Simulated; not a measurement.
# LiF (001) on Pt(100): work function and capacitance

Wanted: Δφ, ε and EOT of LiF (001) on Pt(100).

Program: an electronic-structure code. Level of theory: plane-wave DFT, PBE-D3(BJ), built-in PAW, in the first sound run; inputs show where later runs differ. Results are calculated unless marked as measured.

## 1. The structure

The cell holds 4 atoms: 4 Pt. Cell: a = 2.850 Å, b = 2.850 Å, c = 23.751 Å, α = 90.0°, β = 90.0°, γ = 90.0°. Vacuum lies along c.

## 2. The bare metal

The metal alone, strained to the film's lattice, gives the work function from which the change is counted. The dipole correction removes the false field that a one-sided slab makes across the periodic vacuum, so each face gets a flat vacuum level of its own.

File input.yaml:

```yaml
crystal:
  lattice:
    - [2.84964033, 0.0, 0.0]
    - [0.0, 2.84964033, 0.0]
    - [0.0, 0.0, 23.7512486265]
  atoms:
    - { symbol: Pt, position: [0.5, 0.5, 0.3789274468] }
    - { symbol: Pt, position: [0.0, 0.0, 0.4596424823] }
    - { symbol: Pt, position: [0.5, 0.5, 0.5403575177] }
    - { symbol: Pt, position: [0.0, 0.0, 0.6210725532] }
kpoints:
  mp_grid: { grid: [12, 12, 1] }
hamiltonian:
  xc: pbe
  dispersion: d3bj
scf:
  occupations: { method: fermi_dirac, width: 0.1 }
  convergence: { dr2_threshold: 1.0e-09 }
efield:
  axis: 3
  dipole_correction: true
  ramp_position: 0.97
  ramp_width: 0.06
relax:
  f_tol: 0.005
  max_steps: 90
  constraints: [{ sites: [0, 1] }]
output:
  write_potential: true
  write_density: true
  volumetric_format: npy
```

On the command line:

```
$ dft run input.yaml --threads 4 --pin off --max-ram 8192MiB --backend cpu --events-out ev --progress --plain --runs-dir out
```

Numbers of over 12 decimals in the logs are rounded to 6 here.

The program printed:

```text
Engine: dft, aarch64-unknown-linux-gnu
Pseudopotentials: kind: paw
Pseudopotential: Pt, paw, valence charge 18, recommended cutoff 420 eV (normal), Pt.paw
Functional definition: PBE
  parameter kappa = 0.804
  parameter beta = 0.066725
  exchange = pbe_x(kappa = kappa, mu = beta*pi^2/3)
  correlation = pbe_c(beta = beta)
Crystal: 4 atoms, lattice volume = 192.871 Å³
Basis set: ecut = 420 eV, 3771 PW (Γ), exchange–correlation on 40×40×320 points (8 copies of the dense FFT grid, shifted against one another)
Bands: 44, of which v1, the nominal top of the filled ones, is band 36 counted from 1 (35 counted from 0)
Symmetry: 8 space group operations
k-points: 28 of 144
Non-local potential: Pt, projectors of the file, l = 0: 3, l = 1: 2, l = 2: 2, l = 3: 1
PAW form: soft (Blöchl's): semilocal exchange-correlation on the pseudo side does not see the compensation charge
PAW one-centre angular grid: Pt, 590 points (default); XC on 64 Gauss nodes
Initial density: superposition of atomic densities (neutral atoms: chi_scale 0, normalization atom), corrected by the library's trained network
Initial wavefunctions: pseudopotential atomic-orbital guess
Functional: x = pbe(κ = 0.804, μ = 0.219515), c = pbe(β = 0.066725)
SCF iter   1: F=—  HF=-50092.403615 eV  |F-HF|=—  |Δ(HF+E_count)|=         —  Δρ=7.29e-3  dr2=6.12e-1  ethr=1.77e-3  p=-0.000 e·Å  D=-1.67e-14 V/Å  ΔV_dip=0.00 eV  dr2_dipole=9.30e-8  V_vac-E_F(+/−)=5.14/5.14 eV  ⟨swp⟩=8.4  Hψ=5546  notcnv=0  defer=7
efield: sawtooth ramp at fractional position 0.9700 (set: `efield.ramp_position`, or a place that a band, a saddle search or an elastic batch's reference lends), width 0.0600; the density the first Hamiltonian is built on has a dipole p = -0.000 e·Å; the dipole correction subtracts the counter field D = -1.67e-14 V/Å, which shifts the + side's vacuum level by +0.00 eV against the − side's; the planar-averaged density in the ramp window peaks in size at 7.5e-6 e/Å³
preconditioner: auto → LDOS  [metal: Δε(μ)=0.030 eV  Ē_g=7.141 eV  σ=0.100 eV  W_gap=0.07  n_scr=36 (ndim 8)  ℏωp=16.9 eV  f_vac=0.610  D(μ)=6.91/eV (n_scr^D=54)  β→1.0]
SCF iter   2: F=—  HF=-50092.387664 eV  |F-HF|=—  |Δ(HF+E_count)|=   1.60e-2  Δρ=5.00e-3  dr2=7.85e-2  ethr=8.51e-4  p=0.000 e·Å  D=1.83e-5 V/Å  ΔV_dip=-0.00 eV  dr2_dipole=1.16e-7  V_vac-E_F(+/−)=5.64/5.64 eV  ⟨swp⟩=2.3  Hψ=1734  notcnv=0  defer=28
SCF iter   3: F=—  HF=-50092.378924 eV  |F-HF|=—  |Δ(HF+E_count)|=   8.74e-3  Δρ=1.68e-3  dr2=4.80e-2  ethr=1.09e-4  p=0.000 e·Å  D=1.06e-6 V/Å  ΔV_dip=-0.00 eV  dr2_dipole=1.16e-8  V_vac-E_F(+/−)=5.53/5.53 eV  ⟨swp⟩=2.0  Hψ=1914  notcnv=0  defer=28
SCF iter   4: F=—  HF=-50092.376181 eV  |F-HF|=—  |Δ(HF+E_count)|=   2.74e-3  Δρ=5.55e-4  dr2=9.33e-4  ethr=6.67e-5  p=-0.000 e·Å  D=-1.33e-6 V/Å  ΔV_dip=0.00 eV  dr2_dipole=9.40e-12  V_vac-E_F(+/−)=5.62/5.62 eV  ⟨swp⟩=1.6  Hψ=1275  notcnv=0  defer=28
SCF iter   5: F=—  HF=-50092.376322 eV  |F-HF|=—  |Δ(HF+E_count)|=   1.41e-4  Δρ=1.88e-4  dr2=5.86e-5  ethr=1.30e-6  p=-0.000 e·Å  D=-1.27e-6 V/Å  ΔV_dip=0.00 eV  dr2_dipole=3.39e-10  V_vac-E_F(+/−)=5.61/5.61 eV  ⟨swp⟩=2.1  Hψ=1836  notcnv=0  defer=28
SCF iter   6: F=—  HF=-50092.376340 eV  |F-HF|=—  |Δ(HF+E_count)|=   1.80e-5  Δρ=4.52e-5  dr2=8.99e-6  ethr=8.14e-8  p=-0.000 e·Å  D=-2.75e-9 V/Å  ΔV_dip=0.00 eV  dr2_dipole=4.60e-11  V_vac-E_F(+/−)=5.61/5.61 eV  ⟨swp⟩=2.2  Hψ=1882  notcnv=0  defer=28
SCF iter   7: F=—  HF=-50092.376350 eV  |F-HF|=—  |Δ(HF+E_count)|=   1.05e-5  Δρ=1.57e-5  dr2=4.93e-7  ethr=1.25e-8  p=-0.000 e·Å  D=-1.64e-7 V/Å  ΔV_dip=0.00 eV  dr2_dipole=1.02e-11  V_vac-E_F(+/−)=5.60/5.60 eV  ⟨swp⟩=2.6  Hψ=1961  notcnv=0  defer=28
SCF iter   8: F=—  HF=-50092.376357 eV  |F-HF|=—  |Δ(HF+E_count)|=   7.38e-6  Δρ=4.95e-6  dr2=1.16e-7  ethr=6.84e-10  p=-0.000 e·Å  D=-1.31e-8 V/Å  ΔV_dip=0.00 eV  dr2_dipole=4.40e-13  V_vac-E_F(+/−)=5.60/5.60 eV  ⟨swp⟩=2.9  Hψ=2175  notcnv=0  defer=27
SCF iter   9: F=—  HF=-50092.376357 eV  |F-HF|=—  |Δ(HF+E_count)|=   2.99e-8  Δρ=9.89e-7  dr2=3.07e-9  ethr=1.60e-10  p=-0.000 e·Å  D=-1.56e-8 V/Å  ΔV_dip=0.00 eV  dr2_dipole=1.30e-17  V_vac-E_F(+/−)=5.60/5.60 eV  ⟨swp⟩=2.2  Hψ=1890  notcnv=0  defer=27
SCF iter  10: F=-50092.376357 eV  HF=-50092.376357 eV  |F-HF|=1.78e-9  |Δ(HF+E_count)|=   6.07e-9  Δρ=2.96e-7  dr2=2.49e-10  ethr=1.39e-12  p=-0.000 e·Å  D=-6.04e-10 V/Å  ΔV_dip=0.00 eV  dr2_dipole=3.47e-15  V_vac-E_F(+/−)=5.60/5.60 eV  ⟨swp⟩=9.2  Hψ=8146  notcnv=0
SCF 1 converged in 10 iterations: F = -50092.376357 eV  dr2 = 2.49e-10
  greatest PAW one-centre occupation: 1.000 electrons in one spin orbital (limit 2), on the Pt atom at site 1 (counted from 0), in its partial waves of l = 0
relax step   1: F+E_penalty+E_count = -50092.37635750 eV  Δ(F+E_penalty+E_count) = +0.000e0 eV  max|allowed force component| = 4.041e-1 eV/Å  Δτ_max = 0.0000 Å  (10 SCF iters, accepted)
Initial density: handed on by an earlier stage of this run
Initial wavefunctions: those handed on with the density
iter 1 solved again at ethr=2.06e-3 eV; its pass at ethr=3.10e-3 eV (dr2=1.48e0 eV) is discarded
SCF iter   1: F=—  HF=-50092.423310 eV  |F-HF|=—  |Δ(HF+E_count)|=         —  Δρ=1.33e-2  dr2=1.41e0  ethr=2.06e-3  p=-0.000 e·Å  D=-5.17e-8 V/Å  ΔV_dip=0.00 eV  dr2_dipole=3.70e-1  V_vac-E_F(+/−)=5.52/5.52 eV  ⟨swp⟩=1.1  Hψ=4800  notcnv=0  defer=21
efield: sawtooth ramp at fractional position 0.9700 (set: `efield.ramp_position`, or a place that a band, a saddle search or an elastic batch's reference lends), width 0.0600; the density the first Hamiltonian is built on has a dipole p = -0.000 e·Å; the dipole correction subtracts the counter field D = -5.17e-8 V/Å, which shifts the + side's vacuum level by +0.00 eV against the − side's; the planar-averaged density in the ramp window peaks in size at 2.3e-6 e/Å³
preconditioner: auto → LDOS  [metal: Δε(μ)=0.023 eV  Ē_g=7.423 eV  σ=0.100 eV  W_gap=0.06  n_scr=36 (ndim 8)  ℏωp=16.9 eV  f_vac=0.619  D(μ)=5.82/eV (n_scr^D=36)  β→1.0]
SCF iter   2: F=—  HF=-50092.399597 eV  |F-HF|=—  |Δ(HF+E_count)|=   2.37e-2  Δρ=5.21e-3  dr2=1.24e-1  ethr=1.96e-3  p=-0.009 e·Å  D=-8.07e-3 V/Å  ΔV_dip=0.19 eV  dr2_dipole=8.82e-3  V_vac-E_F(+/−)=5.76/5.57 eV  ⟨swp⟩=2.0  Hψ=1616  notcnv=0  defer=21
SCF iter   3: F=—  HF=-50092.385448 eV  |F-HF|=—  |Δ(HF+E_count)|=   1.41e-2  Δρ=3.15e-3  dr2=3.99e-2  ethr=1.72e-4  p=0.006 e·Å  D=6.07e-3 V/Å  ΔV_dip=-0.14 eV  dr2_dipole=2.36e-3  V_vac-E_F(+/−)=5.43/5.58 eV  ⟨swp⟩=3.1  Hψ=2367  notcnv=0  defer=26
[...]
SCF iter   7: F=—  HF=-50092.395693 eV  |F-HF|=—  |Δ(HF+E_count)|=   6.11e-7  Δρ=1.95e-5  dr2=3.11e-6  ethr=2.17e-8  p=0.000 e·Å  D=4.62e-4 V/Å  ΔV_dip=-0.01 eV  dr2_dipole=2.65e-11  V_vac-E_F(+/−)=5.58/5.59 eV  ⟨swp⟩=2.0  Hψ=1761  notcnv=0  defer=31
SCF iter   8: F=—  HF=-50092.395697 eV  |F-HF|=—  |Δ(HF+E_count)|=   3.61e-6  Δρ=6.84e-6  dr2=2.40e-7  ethr=4.31e-9  p=0.001 e·Å  D=4.74e-4 V/Å  ΔV_dip=-0.01 eV  dr2_dipole=7.95e-9  V_vac-E_F(+/−)=5.58/5.59 eV  ⟨swp⟩=1.8  Hψ=1460  notcnv=0  defer=31
SCF iter   9: F=—  HF=-50092.395697 eV  |F-HF|=—  |Δ(HF+E_count)|=   2.02e-7  Δρ=2.82e-6  dr2=4.25e-8  ethr=3.33e-10  p=0.000 e·Å  D=4.68e-4 V/Å  ΔV_dip=-0.01 eV  dr2_dipole=8.03e-12  V_vac-E_F(+/−)=5.58/5.59 eV  ⟨swp⟩=2.1  Hψ=1765  notcnv=0  defer=31
SCF iter  10: F=—  HF=-50092.395697 eV  |F-HF|=—  |Δ(HF+E_count)|=   5.92e-8  Δρ=1.25e-6  dr2=7.03e-9  ethr=5.89e-11  p=0.000 e·Å  D=4.69e-4 V/Å  ΔV_dip=-0.01 eV  dr2_dipole=2.95e-11  V_vac-E_F(+/−)=5.58/5.59 eV  ⟨swp⟩=1.6  Hψ=1328  notcnv=0  defer=31
SCF iter  11: F=-50092.395697 eV  HF=-50092.395697 eV  |F-HF|=2.76e-9  |Δ(HF+E_count)|=   1.34e-8  Δρ=2.84e-7  dr2=3.62e-10  ethr=1.39e-12  p=0.001 e·Å  D=4.69e-4 V/Å  ΔV_dip=-0.01 eV  dr2_dipole=2.01e-11  V_vac-E_F(+/−)=5.58/5.59 eV  ⟨swp⟩=7.7  Hψ=8303  notcnv=0
SCF 3 converged in 11 iterations: F = -50092.395697 eV  dr2 = 3.62e-10
relax step   3: F+E_penalty+E_count = -50092.39569704 eV  Δ(F+E_penalty+E_count) = -1.831e-2 eV  max|allowed force component| = 3.404e-2 eV/Å  Δτ_max = 0.0870 Å  (11 SCF iters, accepted)
SCF iter   1: F=—  HF=-50092.395846 eV  |F-HF|=—  |Δ(HF+E_count)|=         —  Δρ=3.93e-4  dr2=1.42e-3  ethr=1.12e-5  p=0.001 e·Å  D=4.69e-4 V/Å  ΔV_dip=-0.01 eV  dr2_dipole=3.89e-4  V_vac-E_F(+/−)=5.58/5.59 eV  ⟨swp⟩=2.0  Hψ=2389  notcnv=0  defer=31
efield: sawtooth ramp at fractional position 0.9700 (set: `efield.ramp_position`, or a place that a band, a saddle search or an elastic batch's reference lends), width 0.0600; the density the first Hamiltonian is built on has a dipole p = 0.001 e·Å; the dipole correction subtracts the counter field D = 4.69e-4 V/Å, which shifts the + side's vacuum level by -0.01 eV against the − side's; the planar-averaged density in the ramp window peaks in size at 1.0e-6 e/Å³
preconditioner: auto → LDOS  [metal: Δε(μ)=0.037 eV  Ē_g=7.380 eV  σ=0.100 eV  W_gap=0.09  n_scr=36 (ndim 8)  ℏωp=16.9 eV  f_vac=0.615  D(μ)=6.55/eV (n_scr^D=54)  β→1.0]
SCF iter   2: F=—  HF=-50092.395811 eV  |F-HF|=—  |Δ(HF+E_count)|=   3.52e-5  Δρ=1.50e-4  dr2=1.34e-4  ethr=1.97e-6  p=0.001 e·Å  D=6.78e-4 V/Å  ΔV_dip=-0.02 eV  dr2_dipole=1.97e-5  V_vac-E_F(+/−)=5.57/5.59 eV  ⟨swp⟩=1.9  Hψ=1651  notcnv=0  defer=31
SCF iter   3: F=—  HF=-50092.395802 eV  |F-HF|=—  |Δ(HF+E_count)|=   9.05e-6  Δρ=1.10e-4  dr2=4.97e-5  ethr=1.86e-7  p=0.000 e·Å  D=2.66e-4 V/Å  ΔV_dip=-0.01 eV  dr2_dipole=1.82e-6  V_vac-E_F(+/−)=5.58/5.59 eV  ⟨swp⟩=2.7  Hψ=2120  notcnv=0  defer=31
SCF iter   4: F=—  HF=-50092.395773 eV  |F-HF|=—  |Δ(HF+E_count)|=   2.87e-5  Δρ=1.56e-5  dr2=2.26e-6  ethr=6.90e-8  p=0.000 e·Å  D=4.41e-4 V/Å  ΔV_dip=-0.01 eV  dr2_dipole=4.43e-9  V_vac-E_F(+/−)=5.58/5.59 eV  ⟨swp⟩=2.1  Hψ=1822  notcnv=0  defer=31
SCF iter   5: F=—  HF=-50092.395779 eV  |F-HF|=—  |Δ(HF+E_count)|=   5.83e-6  Δρ=9.27e-6  dr2=5.72e-7  ethr=3.15e-9  p=0.000 e·Å  D=4.35e-4 V/Å  ΔV_dip=-0.01 eV  dr2_dipole=6.05e-10  V_vac-E_F(+/−)=5.58/5.59 eV  ⟨swp⟩=2.2  Hψ=1781  notcnv=0  defer=31
SCF iter   6: F=—  HF=-50092.395779 eV  |F-HF|=—  |Δ(HF+E_count)|=   2.02e-7  Δρ=3.14e-6  dr2=6.97e-8  ethr=7.94e-10  p=0.000 e·Å  D=4.36e-4 V/Å  ΔV_dip=-0.01 eV  dr2_dipole=5.12e-10  V_vac-E_F(+/−)=5.58/5.59 eV  ⟨swp⟩=1.1  Hψ=1225  notcnv=0  defer=31
SCF iter   7: F=—  HF=-50092.395779 eV  |F-HF|=—  |Δ(HF+E_count)|=   3.03e-8  Δρ=1.01e-6  dr2=6.01e-9  ethr=9.68e-11  p=0.000 e·Å  D=4.35e-4 V/Å  ΔV_dip=-0.01 eV  dr2_dipole=9.24e-11  V_vac-E_F(+/−)=5.58/5.59 eV  ⟨swp⟩=1.5  Hψ=1287  notcnv=0  defer=31
SCF iter   8: F=-50092.395779 eV  HF=-50092.395779 eV  |F-HF|=4.85e-9  |Δ(HF+E_count)|=   1.53e-8  Δρ=3.55e-7  dr2=4.28e-10  ethr=1.39e-12  p=0.000 e·Å  D=4.36e-4 V/Å  ΔV_dip=-0.01 eV  dr2_dipole=5.14e-12  V_vac-E_F(+/−)=5.58/5.59 eV  ⟨swp⟩=9.2  Hψ=7893  notcnv=0
SCF 4 converged in 8 iterations: F = -50092.395779 eV  dr2 = 4.28e-10
relax step   4: F+E_penalty+E_count = -50092.39577916 eV  Δ(F+E_penalty+E_count) = -8.212e-5 eV  max|allowed force component| = 2.780e-3 eV/Å  Δτ_max = 0.0063 Å  (8 SCF iters, accepted)
NSCF: frozen V_eff on 28 k-points
the band table was solved once a step of the walk had ended and its energy, with any forces and stress, was formed, with the checks that follow a solve (6495 applications of the Hamiltonian). They found nothing against the state; the energy, forces and stress were not computed again (output.eigenvalues in the input reference)
WARN: The output density's exchange-correlation potential varies sharply where the density is thin. Do not read a vacuum level from v_tot or v_xc, or from such a field of the output density. On a cell that repeats whose density bears no net charge and no dipole along the vacuum's axis use v_es (v_loc + v_h of the components); under efield.dipole_correction with no amplitude use v_es + v_field, which holds any externa [...]
SCF converged after 8 iterations
Free energy (F): -50092.395779 eV
Harris-Foulkes:  -50092.395779 eV  (|F-HF|=4.85e-9)
Internal energy: -50092.183737 eV  (E = F + TS)
E sigma→0 (E₀):  -50092.289758 eV
Entropy (-TS):   -0.212043 eV (-53.011 meV/atom)
Fermi energy:    3.440456 eV
Dipole field:    D = 0.000433 V/Å  (p = 0.000461 e·Å, saw-weighted, corrected)
Work function:   Φ+ = 5.5778 eV   Φ− = 5.5881 eV
Levels:          The Fermi level and band energies are counted from a zero that moves with the ramp; work functions are not
--- Per-component energies (eV) ---
  E_band       = -1916.304896
  E_kinetic    = 2545.487689
  E_local      = -114464.910646  (includes V_loc(G=0)·N_el)
  E_nonlocal   = 801.302227
  E_hartree    = 55781.076627
  E_xc         = -1043.122799
  E_vxc        = -1205.744954  (∫ρ·V_xc dr)
  E_paw        = -37816.397685  (= ΣΔE_a)
  E_vpaw       = -1154.592135  (= ΣTr[D̂ρ^β])
  E_aug_tail   = 0.000815  (compensation charges beyond the density's cutoff)
  E_efield     = 0.000000  (sawtooth field / dipole correction)
  E_vefield    = 0.001137  (∫n·V_field dr)
  E_ewald      = 44106.499452
  E_disp       = -2.119417  (pairwise vdW)
  E_smearing   = -0.212043  (= −TS)
  E_closure    = -0.000000  (closes the sum)
  Σ components = -50092.395779   (vs F -50092.395779, Δ=0.00e0)
--- Forces (eV/Å), atoms counted from 1 ---
  atom   1  Pt    -0.00000000     0.00000000     0.38346685
  atom   2  Pt     0.00000000     0.00000000    -0.38177382
  atom   3  Pt    -0.00000000     0.00000000     0.00108855
  atom   4  Pt     0.00000000     0.00000000    -0.00277983
  max |Σ_I F_I| component: 1.75e-6 eV/Å
--- Band table (eV; the first three rows and the last of 28) ---
  k-point 0: bands = [... 32 lower, 2.4402, 2.6528, 2.6528, 3.2362, 3.5092, 3.6726, 3.6726, 4.0370, ... 4 higher]
  k-point 1: bands = [... 32 lower, 2.0936, 2.3238, 2.8881, 3.0847, 3.2527, 3.4304, 3.7373, 4.5107, ... 4 higher]
  k-point 2: bands = [... 32 lower, 2.0795, 2.1581, 2.8532, 2.8874, 3.0831, 3.4285, 3.7587, 5.3761, ... 4 higher]
  k-point 27: bands = [... 32 lower, 3.5472, 3.5999, 4.1583, 4.2476, 6.4420, 6.4420, 9.5173, 9.5173, ... 4 higher]
--- Relaxed structure (4 steps of the walk, 4 accepted, 0 SCFs on fresh bases) ---
  F+E_penalty+E_count = -50092.39577916 eV   max|allowed force component| = 2.780e-3 eV/Å
  atoms:
    - { symbol: Pt, position: [0.5, 0.5, 0.378927] }
    - { symbol: Pt, position: [0.0, 0.0, 0.459642] }
    - { symbol: Pt, position: [0.5, 0.5, 0.538480] }
    - { symbol: Pt, position: [0, 0.0, 0.616802] }
```

The job ended after 41 s (4 threads of Arm Neoverse N1, shared host; peak memory 0.55 GiB; 2.6 min of CPU time).

Step by step:

| step | energy less that of the first step (eV) | largest force component (eV/Å) |
| --- | --- | --- |
| 1 | 0.0000 | 0.4041 |
| 2 | -0.0010 | 0.4736 |
| 3 | -0.0193 | 0.0340 |
| 4 | -0.0194 | 0.0028 |

The run keeps the 8 symmetry operations that it works with, so distortions that break them were not tested.

The atoms that moved most (Å):

| atom | dx | dy | dz | length |
| --- | --- | --- | --- | --- |
| Pt4 | 0.000 | 0.000 | -0.101 | 0.101 |
| Pt3 | 0.000 | 0.000 | -0.045 | 0.045 |

Numbers from this step:

```yaml
energy_at_zero_smearing: -50092.2898 eV
work_function_upper_face: 5.578 eV
dipole_along_the_normal: 4.61e-4 e·Å
```

Running mean over 1.917 and then 2.015 Å of the planar mean; the ramp of the sawtooth is left out. Table of electron's electrostatic potential energy less the Fermi level by z:

z (Å), electron's electrostatic potential energy less the Fermi level (eV) and a bar from the least value:
```
      3.0        5.6 ##############################
      3.5        5.6 ##############################
      4.0        5.6 ##############################
      4.5        5.6 ##############################
      5.0        5.6 ##############################
      5.5        5.6 ##############################
      6.0        5.5 ##############################
      6.5        5.1 #############################
      7.0        3.8 ###########################
      7.5        1.0 ######################
      8.0       -2.7 ################
      8.5       -6.4 ##########
      9.0       -9.3 #####
      9.5      -10.9 ##
     10.0      -11.4 #
     10.5      -11.6 #
     11.0      -11.8 
     11.5      -12.0 
     12.0      -12.1 
     12.5      -12.1 
     13.0      -12.1 
     13.5      -11.9 
     14.0      -11.6 #
     14.5      -10.3 ###
     15.0       -7.6 ########
     15.5       -3.9 ##############
     16.0        0.0 ####################
     16.5        3.1 ##########################
     17.0        4.8 #############################
     17.5        5.4 ##############################
     18.0        5.5 ##############################
     18.5        5.6 ##############################
     19.0        5.6 ##############################
     19.5        5.6 ##############################
     20.0        5.6 ##############################
     20.5        5.6 ##############################
```

The relaxation took 4 steps and lowered the energy by 0.019 eV; the largest force on the free atoms ends at 0.0028 eV/Å.

The work function of the upper face is 5.58 eV.

(Part 1 of 7 ends here.)

[Logs are printed without paths, hosts, clocks, repeated set-up lines and the standing remarks that a program may print on its own settings, such as how far it seeks lower states.]

[Hosts, paths, dates, database ids (printed as entryN), source tags and the programs' standing remarks are cut or masked in the printed files.]

[Maps of the electrostatic potential energy from the program leave out the sawtooth potential of an applied field or a dipole correction, so their vacuum need not be flat; planar profiles and work functions include it.]
